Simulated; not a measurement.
**What other settings do to the phonons of InTe2 (built on the sites of a database entry of BiO2)**

Which inputs matter for the phonons of InTe2 (built on the sites of a database entry of BiO2), and which break the run?

Program: an electronic-structure code. Level of theory: DFT PBE+D3(BJ), scalar-relativistic, plane waves, PAW. Results are calculated unless marked as measured.

Most raw output is cut from this account.

The structure was built from a prototype and need not be the compound's stable phase.

### Step 1. Set-up

It takes space group Fm-3m (No. 225, cubic). Conventional cell: a = 7.249 Å, b = 7.249 Å, c = 7.249 Å, α = 90.00°, β = 90.00°, γ = 90.00°. Nearest to In lie 8 Te at 3.14 Å. Nearest to Te lie 4 In at 3.14 Å. Farther neighbours and most contacts between anions are not listed.

### Step 2. Modes at Γ

The cell comes from relaxations at this level that are not shown. The zone centre comes first: it holds the modes that light can see, as far as symmetry allows. No field response is asked, since the mesh shows no gap.

File input.yaml:

```yaml
crystal:
  lattice:
    - [0.0, 3.6246535423, 3.6246535423]
    - [3.6246535423, 0.0, 3.6246535423]
    - [3.6246535423, 3.6246535423, 0.0]
  atoms:
    - { symbol: In, position: [0.0, 0.0, 0.0] }
    - { symbol: Te, position: [0.75, 0.75, 0.75] }
    - { symbol: Te, position: [0.25, 0.25, 0.25] }
kpoints:
  mp_grid: { grid: [12, 12, 12] }
hamiltonian:
  xc: pbe
  dispersion: d3bj
scf:
  occupations: { method: methfessel_paxton, width: 0.2 }
output:
  eigenvalues: true
phonons:
  method: dfpt
```

Launch:

```console
$ dft run input.yaml --threads 8 --pin off --max-ram 14336MiB --backend cpu --events-out ev --progress --plain --runs-dir out
```

Wall time 13 s (8 threads of Intel Xeon Platinum 8488C (Sapphire Rapids), shared host); peak memory 1.7 GiB.

This step gave:

* volume per atom: 31.75 Å³
* gap on the k-mesh: 0 eV
* sum-rule residual before enforcement: 2.65e-5 eV/Å²
* point group: m-3m
* highest optical mode at the zone centre (no LO-TO term): 88.92 cm⁻¹
* lowest optical zone-centre mode: 38.93 cm⁻¹

Patterns of degenerate modes are one choice out of their space. The modes at Γ (shares of kinetic energy by element, %):

| mode | frequency (cm⁻¹) | symmetry | In % | Te % |
| --- | --- | --- | --- | --- |
| 1 | 0.0 | acoustic | 31 | 69 |
| 2 | 0.0 | acoustic | 31 | 69 |
| 3 | 0.0 | acoustic | 31 | 69 |
| 4 | 38.9 | T2g | 0 | 100 |
| 5 | 38.9 | T2g | 0 | 100 |
| 6 | 38.9 | T2g | 0 | 100 |
| 7 | 88.9 | T1u | 69 | 31 |
| 8 | 88.9 | T1u | 69 | 31 |
| 9 | 88.9 | T1u | 69 | 31 |

Displacements in mode 6 (38.9 cm⁻¹), the largest set to 1:
```
In1  0.00  0.00  0.00
Te2  0.00  0.28  1.00
Te3  0.00 -0.28 -1.00
```

Displacements in mode 8 (88.9 cm⁻¹), the largest set to 1:
```
In1  0.00  0.00  1.00
Te2  0.00  0.00 -0.45
Te3  0.00  0.00 -0.45
```

Before it was imposed, the acoustic sum rule was missed by 2.6e-5 eV/Å². Small misses are needed for a sound result but don't prove that mesh and cutoff are converged. The lowest optical mode is real, 38.9 cm⁻¹.

### Step 3. The dispersion

Stability and thermal properties need the whole zone. Linear response on a 4×4×4 q mesh gives force constants as far as a supercell of that size would.

Edit input.yaml of step 2 so:

```diff
@@ -20 +20,8 @@
   method: dfpt
+  qmesh: [4, 4, 4]
+  temperatures: { t_max: 1000, t_step: 50 }
+  qpath:
+    path:
+      - [[0.0, 0.0, 0.0], [0.5, 0.0, 0.5], [0.625, 0.25, 0.625]]
+      - [[0.375, 0.375, 0.75], [0.0, 0.0, 0.0], [0.5, 0.5, 0.5], [0.5, 0.25, 0.75], [0.5, 0.0, 0.5]]
+    npoints: 10
```

The job ended after 6.9 min (8 threads; peak memory 8.1 GiB).

This step gave:

* sum-rule residual before enforcement: 2.62e-5 eV/Å²
* lowest frequency on the path: -89.70 cm⁻¹
* highest frequency on the path or at a solved wavevector: 103.2 cm⁻¹
* lowest mode on the q mesh (acoustic modes at Γ apart): -89.16 cm⁻¹

Frequencies (cm⁻¹) solved at each irreducible wavevector; negative means imaginary. Frequencies by wavevector, by row:

| q in reciprocal lattice units | star | mode 1 | mode 2 | mode 3 | mode 4 | mode 5 | mode 6 | mode 7 | mode 8 | mode 9 |
| --- | --- | --- | --- | --- | --- | --- | --- | --- | --- | --- |
| 0 0 0 | 1 | 0 | 0 | 0 | 38.9 | 38.9 | 38.9 | 88.9 | 88.9 | 88.9 |
| 0 0 0.25 | 8 | -38.2 | -38.2 | -28.9 | 31 | 49.9 | 49.9 | 84.1 | 87.7 | 87.7 |
| 0 0 -0.5 | 4 | -64.5 | -41.6 | -41.6 | -36.4 | 42 | 42 | 88 | 88 | 89.5 |
| 0 0.25 0.25 | 6 | -68.6 | -26.6 | -26.6 | 14.6 | 47.8 | 47.8 | 77.9 | 97.8 | 97.8 |
| 0 0.25 -0.5 | 24 | -83 | -56.3 | -48.7 | -18.3 | -14.8 | 44.3 | 85.1 | 95.9 | 98.3 |
| 0 0.25 -0.25 | 12 | -53.5 | -48.1 | -44.5 | -37.9 | 20.7 | 40.2 | 86.2 | 89.7 | 94.3 |
| 0 -0.5 -0.5 | 3 | -89.2 | -62 | -62 | -31.3 | -31.3 | 60.5 | 75.3 | 103.1 | 103.1 |
| 0.25 -0.5 -0.25 | 6 | -81.7 | -70 | -51.8 | -51.8 | -32.6 | 57.9 | 85.8 | 85.8 | 103.2 |

Symmetry leaves 8 wavevectors to solve. The lowest mode among them, the acoustic zeros apart, lies at q = (0, -0.5, -0.5) and is imaginary, 89.2i cm⁻¹, so the energy falls along it.

### Step 4. Test: another q mesh

The change under test: another q mesh. The response couples k to k + q. Against the base run the input also has a cap on SCF iterations.

Edit input.yaml of step 3 so:

```diff
@@ -16,2 +16,3 @@
   occupations: { method: methfessel_paxton, width: 0.2 }
+  max_iter: 70
 output:
@@ -20,3 +21,3 @@
   method: dfpt
-  qmesh: [4, 4, 4]
+  qmesh: [5, 5, 5]
   temperatures: { t_max: 1000, t_step: 50 }
```

Run time: 6.1 s. Hardware: 8 threads; peak memory 1.5 GiB.

The run ended with an error after its SCF cycle had converged; no result of it is taken.

The fault put into the input: a q mesh that the k mesh doesn't hold.

### Step 5. Test: response accuracy low

The change under test: response accuracy low. The key sets when the response loops end. Against the base run the input also has a 2×2×2 q mesh.

Edit input.yaml of step 4 so:

```diff
@@ -16,3 +16,2 @@
   occupations: { method: methfessel_paxton, width: 0.2 }
-  max_iter: 70
 output:
@@ -21,3 +20,3 @@
   method: dfpt
-  qmesh: [5, 5, 5]
+  qmesh: [2, 2, 2]
   temperatures: { t_max: 1000, t_step: 50 }
@@ -28 +27,2 @@
     npoints: 10
+  response_accuracy: low
```

The job ended after 73 s (8 threads; peak memory 3.2 GiB; 8.2 min of CPU time).

Numbers from this step:

```yaml
sum_rule_residual_before_enforcement: 3.65e-4 eV/Å²
lowest_frequency_on_the_path: -89.16 cm⁻¹
highest_frequency_on_the_path_or_at_a_solved_wavevector: 103.1 cm⁻¹
```

Frequencies (cm⁻¹) solved at each irreducible wavevector; negative means imaginary. Frequencies by wavevector, by row:

| q in reciprocal lattice units | star | mode 1 | mode 2 | mode 3 | mode 4 | mode 5 | mode 6 | mode 7 | mode 8 | mode 9 |
| --- | --- | --- | --- | --- | --- | --- | --- | --- | --- | --- |
| 0 0 0 | 1 | 0 | 0 | 0 | 38.9 | 38.9 | 38.9 | 88.9 | 88.9 | 88.9 |
| 0 0 -0.5 | 4 | -64.5 | -41.6 | -41.6 | -36.4 | 42 | 42 | 88 | 88 | 89.5 |
| 0 -0.5 -0.5 | 3 | -89.2 | -62 | -62 | -31.2 | -31.2 | 60.5 | 75.3 | 103.1 | 103.1 |

Patterns of degenerate modes are one choice out of their space. Modes at Γ, with each element's share of the kinetic energy:

(Unchanged from step 2.)

With response accuracy low the modes at Γ move by less than 0.1 cm⁻¹.

### Step 6. Results

```
highest optical mode at the zone centre (no LO-TO term), base                  : 88.9 cm⁻¹
lowest optical zone-centre mode, base                                          : 38.9 cm⁻¹
highest optical mode at the zone centre (no LO-TO term), response accuracy low : 88.9 cm⁻¹
lowest optical zone-centre mode, response accuracy low                         : 38.9 cm⁻¹
```

In words: With another q mesh the run ended with an error: a q mesh that the k mesh doesn't hold. With response accuracy low the modes at Γ move by less than 0.1 cm⁻¹. The base run itself has imaginary modes: it ran to its end, but the structure is not a minimum. With no gap, or one that is small against the smearing, the frequencies hang on the k mesh and the smearing, most of all near Kohn anomalies. The phonon runs are without spin polarisation, although the cell has an odd electron count. Spin-orbit coupling is left out, which can matter for the heavy elements here. In the phonons the program treats the change of the C6 weights of the dispersion term with coordination only in part. The starting cell was built on a prototype and not taken from a measurement, so the phase need not exist. These are harmonic frequencies at zero temperature: anharmonic shifts, linewidths and thermal expansion are left out.

[Logs are printed without paths, hosts, clocks, repeated set-up lines and the standing remarks that a program may print on its own settings, such as how far it seeks lower states.]

[Hosts, paths, dates, database ids (printed as entryN), source tags and the programs' standing remarks are cut or masked in the printed files.]
